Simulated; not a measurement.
# 1T-ZrS2 monolayer in a perpendicular field, part 2 of 2

What dipole does a perpendicular field induce in the 1T-ZrS2 monolayer, and does the gap follow? A positive field points along +c.

Plane-wave DFT, PBE-D3(BJ), built-in PAW (set soft_1); PAW set soft_1.

So far. Step 2 (Relaxing the slab): The lattice constant a goes from 3.680 to 3.648 Å.

### Step 3. Single point, field 0

A sawtooth potential applies the field, turning back in the middle of the vacuum. With the dipole correction the typed value is the field outside the slab. The induced dipole is small, so the SCF threshold is tight.

The cell differs from the one that the last finished run ended in (c 37.351 → 20.918 Å).

Input file input.yaml:

```yaml
crystal:
  lattice:
    - [3.6484391072, 0.0, 0.0]
    - [-1.8242195536, 3.159640951, 0.0]
    - [0.0, 0.0, 20.9175534608]
  atoms:
    - { symbol: S, position: [0.6666666667, 0.3333333333, 0.4302606429] }
    - { symbol: Zr, position: [0.0, 0.0, 0.5] }
    - { symbol: S, position: [0.3333333333, 0.6666666667, 0.5697393571] }
kpoints:
  mp_grid: { grid: [18, 18, 1] }
  band_path:
    path: [[0, 0, 0], [0.5, 0, 0], [0.33333333, 0.33333333, 0], [0, 0, 0]]
    npoints: 16
hamiltonian:
  xc: pbe
  dispersion: d3bj
  pseudopotentials: { kind: paw, paw: { folder: soft_1 } }
scf:
  occupations: { method: fermi_dirac, width: 0.02585 }
  convergence: { dr2_threshold: 1.0e-10 }
efield:
  axis: 3
  dipole_correction: true
  ramp_position: 0.97
  ramp_width: 0.06
  amplitude: 0
output:
  dos: { projected: true, e_range: [-6, 5] }
  write_potential: true
  write_density: true
  volumetric_format: npy
  elf: true
```

Started as:

```
$ dft run input.yaml --threads 2 --pin off --max-ram 3072MiB --backend cpu --events-out ev --progress --plain --runs-dir out
```

Numbers of over 12 decimals in the logs are rounded to 6 here.

What it wrote:

```text
[...]
Crystal: 3 atoms, lattice volume = 241.132 Å³
Basis set: ecut = 420 eV, 4653 PW (Γ)
Bands: 16, of which v1, the nominal top of the filled ones, is band 12 counted from 1 (11 counted from 0)
Symmetry: 6 space group operations
k-points: 37 of 324 (time reversal used)
[...]
SCF iter   1: F=—  HF=-5994.235305 eV  |F-HF|=—  |Δ(HF+E_count)|=         —  Δρ=2.72e-2  dr2=2.86e0  ethr=3.10e-3  p=0.000 e·Å  D=1.57e-14 V/Å  ΔV_dip=-0.00 eV  dr2_dipole=7.94e-9  V_vac-E_F(+/−)=7.18/7.18 eV  ⟨swp⟩=11.1  Hψ=4585  notcnv=0
efield: sawtooth ramp at fractional position 0.9700 (set: `efield.ramp_position`, or a place that a band, a saddle search or an elastic batch's reference lends), width 0.0600; the density the first Hamiltonian is built on has a dipole p = 0.000 e·Å; the dipole correction subtracts the counter field D = 1.57e-14 V/Å, which shifts the + side's vacuum level by -0.00 eV against the − side's; the planar-averaged density in the ramp window peaks in size at 1.9e-8 e/Å³
[...]
SCF iter   2: F=—  HF=-5993.567625 eV  |F-HF|=—  |Δ(HF+E_count)|=   6.68e-1  Δρ=1.47e-2  dr2=9.96e-1  ethr=3.10e-3  p=-0.000 e·Å  D=-5.46e-5 V/Å  ΔV_dip=0.00 eV  dr2_dipole=2.12e-7  V_vac-E_F(+/−)=6.27/6.27 eV  ⟨swp⟩=4.8  Hψ=2091  notcnv=0
[...]
SCF iter  13: F=-5993.400417 eV  HF=-5993.400417 eV  |F-HF|=5.46e-12  |Δ(HF+E_count)|=  5.55e-11  Δρ=5.58e-8  dr2=8.65e-12  ethr=1.00e-12  p=-0.000 e·Å  D=-2.62e-8 V/Å  ΔV_dip=0.00 eV  dr2_dipole=1.44e-13  V_vac-E_F(+/−)=5.86/5.86 eV  ⟨swp⟩=3.4  Hψ=1676  notcnv=0
SCF 1 converged in 13 iterations: F = -5993.400417 eV  dr2 = 8.65e-12
[...]
NSCF: frozen V_eff on 49 k-points
efield: sawtooth ramp at fractional position 0.9700 (kept from the solve that this one continues, or follows in the run), width 0.0600; the density the first Hamiltonian is built on has a dipole p = -0.000 e·Å; the dipole correction subtracts the counter field D = -2.62e-8 V/Å, which shifts the + side's vacuum level by +0.00 eV against the − side's; the planar-averaged density in the ramp window peaks in size at 4.3e-8 e/Å³
WARN: The output density's exchange-correlation potential varies sharply where the density is thin. Do not read a vacuum level from v_tot or v_xc, or from such a field of the output density. On a cell that repeats whose density bears no net charge and no dipole along the vacuum's axis use v_es (v_loc + v_h of the components); under efield.dipole_correction with no amplitude use v_es + v_field, which holds any externa [...]
SCF converged after 13 iterations
Free energy (F): -5993.400417 eV
[...]
Internal energy: -5993.400417 eV  (E = F + TS)
E sigma→0 (E₀):  -5993.400417 eV
Fermi energy:    -2.097665 eV
Dipole field:    D = 0.000000 V/Å  (p = 0.000001 e·Å, saw-weighted, corrected)
Work function:   Φ+ = 5.8638 eV   Φ− = 5.8638 eV
Levels:          The Fermi level and band energies are counted from a zero that moves with the ramp; work functions are not
[...]
--- Band table (eV; the first three rows and the last of 37) ---
  k-point 0: bands = [... 8 lower, -5.2527, -3.5210, -2.6370, -2.6370, -0.9547, -0.9547, -0.0637, 2.5878]
  k-point 1: bands = [... 8 lower, -5.2331, -3.4356, -2.8665, -2.7372, -0.9092, -0.8340, -0.0193, 2.3940]
  k-point 2: bands = [... 8 lower, -5.1790, -3.4086, -3.2450, -2.9639, -0.8857, -0.5494, 0.1137, 2.0705]
  k-point 36: bands = [... 8 lower, -5.7491, -4.4800, -4.4800, -4.2225, -0.1959, 0.5325, 0.5325, 2.7131]
```

Elapsed: 14 s, on 2 threads of Arm Neoverse V1, shared host; peak memory 0.48 GiB; 28 s of CPU time.

This step gave:

| Quantity | Value |
| --- | --- |
| gap on the k-mesh | 1.104 eV |
| dipole along the normal | 5.85e-7 e·Å |
| gap along the path | 1.104 eV |
| smallest direct gap along the path | 1.682 eV |
| ionisation energy, upper face | 6.403 eV |
| electron affinity, upper face | 5.299 eV |
| gap, the smaller of path and mesh | 1.104 eV |

Running mean over a fixed 2.8 Å (it still follows the layers) of the planar mean; the ramp of the sawtooth is left out. Table of electron's electrostatic potential energy less the Fermi level by z:

z (Å), electron's electrostatic potential energy less the Fermi level (eV) and a bar from the least value:
```
      3.0       5.86 ##############################
      3.5       5.86 ##############################
      4.0       5.86 ##############################
      4.5       5.86 ##############################
      5.0       5.86 ##############################
      5.5       5.86 ##############################
      6.0       5.84 ##############################
      6.5       5.73 ##############################
      7.0       5.21 #############################
      7.5       3.60 #########################
      8.0       1.45 #####################
      8.5      -0.85 ################
      9.0      -3.87 ##########
      9.5      -6.92 ####
     10.0      -8.39 
     10.5      -8.63 
     11.0      -8.27 #
     11.5      -6.50 ####
     12.0      -3.33 ###########
     12.5      -0.43 #################
     13.0       1.82 ######################
     13.5       3.93 ##########################
     14.0       5.36 #############################
     14.5       5.76 ##############################
     15.0       5.84 ##############################
     15.5       5.86 ##############################
     16.0       5.86 ##############################
     16.5       5.86 ##############################
     17.0       5.86 ##############################
     17.5       5.86 ##############################
     18.0       5.86 ##############################
```

The density of states has structure finer than the step of the table below, so its rows give means over 0.2 eV, whole bins alone (the curve runs from -6 to 2.55 eV). Peaks (eV: height): -3.74: 7.53, -3.55: 10.1, -3.02: 6.92, -2.91: 11.7, -2.77: 6.49, -2.61: 6.03, -0.98: 6.11.

Table of density of states by energy, zero at the Fermi level of the run, which the smearing sets inside the gap; means over each step:

energy (eV), density of states (states/eV a cell) and a bar:
```
     -5.0        0.0 
     -4.8        0.5 ##
     -4.6        1.2 #####
     -4.4        1.4 ######
     -4.2        2.5 ############
     -4.0        2.6 ############
     -3.8        3.7 #################
     -3.6        6.0 ############################
     -3.4        1.8 #########
     -3.2        1.7 ########
     -3.0        6.5 ##############################
     -2.8        5.6 ##########################
     -2.6        4.3 ####################
     -2.4        3.0 ##############
     -2.2        1.3 ######
     -2.0        1.9 #########
     -1.8        3.1 ##############
     -1.6        4.3 ####################
     -1.4        2.7 ############
     -1.2        2.3 ###########
     -1.0        2.5 ###########
     -0.8        0.4 ##
     -0.6        0.2 #
     -0.4        0.0 
     -0.2        0.0 
      0.0        0.0 
      0.2        0.0 
      0.4        0.0 
      0.6        0.7 ###
      0.8        1.3 ######
      1.0        1.6 #######
      1.2        2.7 ############
      1.4        2.3 ###########
      1.6        1.8 ########
      1.8        1.5 #######
      2.0        1.2 ######
      2.2        1.8 #########
      2.4        2.3 ###########
```

Projected DOS per atom over height of the atomic layer and energy from the Fermi level. Layers: S Zr S from below.

Ten even steps from '_' (0.00 states/eV) to '@' (1.85 states/eV), each cell a mean:
```
..%%..
__++__
__##__
..@@..
__++__
______
______
______
..__..
**__**
%%..%%
++..++
==::==
@@**@@
######
%%++%%
**++**
------
......
______
______
______
```
Columns: height of the atomic layer (Å) from 9 to 11.9; rows upwards: energy from the Fermi level (eV) from -5.96 to 2.5.

The electronic bands at the labelled points (eV, zero at the Fermi level of the run, which the smearing sets inside the gap):

```csv
point,band 9,band 10,band 11,band 12,band 13,band 14,band 15,band 16
Γ,-3.15,-1.42,-0.54,-0.54,1.14,1.14,2.03,4.69
halfway,-2.91,-2.82,-1.39,-1.03,0.94,2.32,2.69,4.05
M,-2.95,-2.83,-1.72,-1.46,0.56,2.90,3.23,5.08
halfway,-2.77,-2.67,-2.35,-1.79,1.28,2.82,2.91,4.55
K,-3.65,-2.38,-2.38,-2.12,1.90,2.63,2.63,4.81
halfway,-3.23,-2.49,-2.08,-1.06,1.55,1.82,3.02,4.05
Γ,-3.15,-1.42,-0.54,-0.54,1.14,1.14,2.03,4.69
```

The electronic bands as a text plot (rows in eV, shown from -4.8 to 3.9 only):

```
    3.7 |       +
    3.4 |                   +++
    3.0 |            ++++++++++++++++       +++++++++++
    2.6 |       ++++++++++        ++++++++++           +++
    2.3 |   ++++ ++++                       +++++         +++++
    1.9 |+++   ++                      ++++++++  +++++         ++
    1.6 |   +++                     +++        ++++++++++++++
    1.2 |++++++++++               ++                        +++++
    0.8 |          ++++++      +++
    0.5 |                ++++++
    0.1 |
   -0.3 |
   -0.6 |****                                                ****
   -1.0 |  **********                               ***********
   -1.4 |****** ***************                 ****     *  *****
   -1.7 |      *        *************        ***      *** **
   -2.1 |       *                **  ********       ** ***
   -2.4 |        **                ********************
   -2.8 |       *********************          **
   -3.2 |*******    **      ***      **     ***  ****************
   -3.5 |    ***************   ******  *****       **********
   -3.9 |      *******               ***********************
   -4.3 |******       ***           ***      ***            *****
   -4.6 |                ***********
         Γ                   M           K                      Γ
```

ELF in the ca plane at fractional y = 0.000, with atoms of Zr within 0.2 Å of it. It is the smooth field of the valence electrons, not physical close to the nuclei.

Ten even steps from '0' (0.00) to '9' (0.79), each cell a mean:
```
00000000000000000000017967930000000000000000
00000000000000000012313899622321000000000000
00000000000000001256763233247763100000000000
00000000000000012579996312489986410000000000
00000000000000013689998523799997520000000000
00000000000000013689997422699997420000000000
00000000000000001468874211368875210000000000
00000000000000000134532576324542100000000000
00000000000000000001115989821110000000000000
00000000000000000000017835930000000000000000
```
Columns run along c (16.0 Å, from fractional 0.08 to 0.85 of the cell), rows up along a (3.6 Å). Atoms in or near the plane, at fractional coordinates: Zr at (0.50, 0.00).

Electrostatic potential energy in the ca plane at fractional y = 0.000, with atoms of Zr within 0.2 Å of it. With pseudopotentials it is smooth inside the atoms' cores, unlike the true potential.

Values in eV, 6 rows by 16 columns, each cell a mean:
```
  4   4   4   4   4   4   3  -3 -35 -35  -3   3   4   4   4   4
  4   4   4   4   4   4   3  -1 -13 -13  -1   3   4   4   4   4
  4   4   4   4   4   4   2  -2  -2  -2  -2   2   4   4   4   4
  4   4   4   4   4   4   2  -2  -3  -3  -2   2   4   4   4   4
  4   4   4   4   4   4   3  -1 -22 -22  -1   3   4   4   4   4
  4   4   4   4   4   4   3  -3 -38 -38  -3   3   4   4   4   4
```
Columns run along c (16.0 Å, from fractional 0.08 to 0.85 of the cell; values clipped at the 3rd and 97th percentile), rows up along a (3.6 Å). Atoms in or near the plane, at fractional coordinates: Zr at (0.50, 0.00).

Valence density in the ca plane at fractional y = 0.000, with atoms of Zr within 0.2 Å of it. It is the smooth field of the valence electrons, not physical close to the nuclei.

Ten steps, logarithmic in the rise over the least value, from '0' (0.0 e/Å³) to '9' (4.1 e/Å³), each cell a mean:
```
00000000000000000011237999852110000000000000
00000000000000000012235788743211000000000000
00000000000000000123344555444321000000000000
00000000000000000124444333444432100000000000
00000000000000000134554333445432100000000000
00000000000000000134444333445432100000000000
00000000000000000123444444444431100000000000
00000000000000000112334677543321000000000000
00000000000000000011236999853210000000000000
00000000000000000001237999952110000000000000
```
Columns run along c (16.0 Å, from fractional 0.08 to 0.85 of the cell), rows up along a (3.6 Å). Atoms in or near the plane, at fractional coordinates: Zr at (0.50, 0.00).

The gap is 1.10 eV, with the valence edge 6.40 eV and the conduction edge 5.30 eV under the upper vacuum level.

### Step 4. Single point, field 0.1 V/Å

input.yaml, as its differences from that of step 3:

```diff
@@ -24,7 +24,6 @@
   dipole_correction: true
-  ramp_position: 0.97
-  ramp_width: 0.06
-  amplitude: 0
+  ramp_position: 0.9402
+  ramp_width: 0.1195
+  amplitude: 0.1
 output:
-  dos: { projected: true, e_range: [-6, 5] }
   write_potential: true
@@ -32,2 +31 @@
   volumetric_format: npy
-  elf: true
```

What it wrote:

```text
[...]
Crystal: 3 atoms, lattice volume = 241.132 Å³
Basis set: ecut = 420 eV, 4653 PW (Γ)
Bands: 16, of which v1, the nominal top of the filled ones, is band 12 counted from 1 (11 counted from 0)
Symmetry: 6 space group operations
k-points: 37 of 324 (time reversal used)
[...]
--- Band table (eV; the first three rows and the last of 37) ---
  k-point 0: bands = [... 8 lower, -5.2530, -3.5214, -2.6373, -2.6373, -0.9550, -0.9550, -0.0641, 2.5875]
  k-point 1: bands = [... 8 lower, -5.2334, -3.4359, -2.8668, -2.7374, -0.9095, -0.8343, -0.0197, 2.3928]
  k-point 2: bands = [... 8 lower, -5.1793, -3.4089, -3.2452, -2.9642, -0.8860, -0.5496, 0.1133, 2.0692]
  k-point 36: bands = [... 8 lower, -5.7494, -4.4930, -4.4676, -4.2227, -0.1962, 0.5309, 0.5336, 2.7053]
[key lines of the parts left out:]
SCF converged after 12 iterations
Free energy (F): -5993.401925 eV
Fermi energy:    -2.097925 eV
Dipole field:    D = 0.022632 V/Å  (p = 0.030159 e·Å, saw-weighted, corrected)
```

It took 15 s on 2 threads; peak memory 0.45 GiB.

The dipole is 0.0302 e·Å, and the gap 1.104 eV.

### Step 5. Atoms held, field -0.1 V/Å

input.yaml, as its differences from that of step 4:

```diff
@@ -26,3 +26,3 @@
   ramp_width: 0.1195
-  amplitude: 0.1
+  amplitude: -0.1
 output:
```

What it wrote:

```text
[...]
Crystal: 3 atoms, lattice volume = 241.132 Å³
Basis set: ecut = 420 eV, 4653 PW (Γ)
Bands: 16, of which v1, the nominal top of the filled ones, is band 12 counted from 1 (11 counted from 0)
Symmetry: 6 space group operations
k-points: 37 of 324 (time reversal used)
[...]
--- Band table (eV; the first three rows and the last of 37) ---
  k-point 0: bands = [... 8 lower, -5.2532, -3.5215, -2.6374, -2.6374, -0.9552, -0.9552, -0.0642, 2.5873]
  k-point 1: bands = [... 8 lower, -5.2335, -3.4361, -2.8669, -2.7376, -0.9097, -0.8345, -0.0199, 2.3926]
  k-point 2: bands = [... 8 lower, -5.1795, -3.4091, -3.2454, -2.9644, -0.8861, -0.5498, 0.1131, 2.0691]
  k-point 36: bands = [... 8 lower, -5.7496, -4.4931, -4.4677, -4.2228, -0.1964, 0.5307, 0.5334, 2.7052]
[key lines of the parts left out:]
SCF converged after 12 iterations
Free energy (F): -5993.401925 eV
Fermi energy:    -2.098086 eV
Dipole field:    D = -0.022632 V/Å  (p = -0.030159 e·Å, saw-weighted, corrected)
```

Wall time 15 s (2 threads); peak memory 0.46 GiB; 29 s of CPU time.

The dipole is -0.0302 e·Å, and the gap 1.104 eV.

### Step 6. Response, atoms held

This step: plane-wave DFT, PBE-D3(BJ), built-in PAW (set soft_1); response to a field along the normal, atoms held; PAW set soft_1.

The dipoles give the slope, and the difference of two potentials shows where the field is screened.

This step gave:

```
equivalent conductor thickness p/(ε₀AE) : 4.734 Å
distance between the outer atoms        : 2.918 Å
```

Dipole of the cell against applied field:

```csv
applied field (V/Å),dipole of the cell (e·Å)
-0.1000,-0.0302
0.0000,5.8e-7
0.1000,0.0302
```

Local field over the applied field, running mean. From the potentials at -0.1 and 0.1 V/Å; running mean over 2.5 Å. Local field over applied field against z:

```csv
z (Å),local field over applied field
4.07,1.000
4.50,0.999
4.94,0.998
5.37,0.995
5.81,0.986
6.25,0.963
6.68,0.911
7.12,0.813
7.55,0.673
7.99,0.519
8.43,0.364
8.86,0.228
9.30,0.132
9.73,0.0824
10.17,0.0637
10.75,0.0637
11.19,0.0824
11.62,0.132
12.06,0.228
12.49,0.364
12.93,0.519
13.36,0.673
13.80,0.813
14.24,0.911
14.67,0.963
15.11,0.986
15.54,0.995
15.98,0.998
16.41,0.999
16.85,1.000
```

Electrons, planar mean, per unit field. Induced electron density against z:

```csv
z (Å),induced electron density (e/Å³ per V/Å)
4.07,8.1e-7
4.50,2.4e-6
4.94,7.2e-6
5.37,2.1e-5
5.81,6.0e-5
6.25,1.7e-4
6.68,4.3e-4
7.12,0.00105
7.55,0.00228
7.99,0.00368
8.43,0.00309
8.86,8.6e-4
9.30,5.7e-4
9.73,-2.7e-4
10.17,-4.6e-4
10.75,4.6e-4
11.19,2.7e-4
11.62,-5.7e-4
12.06,-8.6e-4
12.49,-0.00309
12.93,-0.00368
13.36,-0.00228
13.80,-0.00105
14.24,-4.3e-4
14.67,-1.7e-4
15.11,-6.0e-5
15.54,-2.1e-5
15.98,-7.2e-6
16.41,-2.4e-6
16.85,-8.1e-7
```

The smaller of the gaps on the path and on the k-mesh, counted as 0 under 0.03 eV. The gap stays at 1.10 eV for applied field from -0.1 to 0.1 V/Å.

By hand: between -0.1 and 0.1 V/Å the dipole changes by 0.06032 e·Å, a slope of 0.3016 e·Å²/V. A perfect conductor of thickness t has p = ε₀AEt, so t = 180.95 × 0.3016 / 11.528 = 4.73 Å (e/ε₀ = 180.95 V·Å, A in Å²).

The induced dipole is that of a conductor 4.73 Å thick.

### Step 7. What came out

```yaml
gap_without_field: 1.10 eV
ionisation_energy_upper_face: 6.40 eV
electron_affinity_upper_face: 5.30 eV
equivalent_conductor_thickness_atoms_held: 4.73 Å
```

What this shows: The induced dipole equals that of a perfect conductor 4.73 Å thick, while the outer atoms lie 2.92 Å apart; an out-of-plane ε follows only once a thickness t is chosen, by 1 − 1/ε = 4.73 Å / t. The gap stays within 0.01 eV of 1.10 eV over the fields run, up to 0.1 V/Å in size. Semilocal functionals give gaps that are too small, and excitons are not included. Spin-orbit coupling is left out.

[Logs are printed without paths, hosts, clocks, repeated set-up lines and the standing remarks that a program may print on its own settings, such as how far it seeks lower states.]

[Hosts, paths, dates, database ids (printed as entryN), source tags and the programs' standing remarks are cut or masked in the printed files.]

[Maps of the electrostatic potential energy from the program leave out the sawtooth potential of an applied field or a dipole correction, so their vacuum need not be flat; planar profiles and work functions include it.]
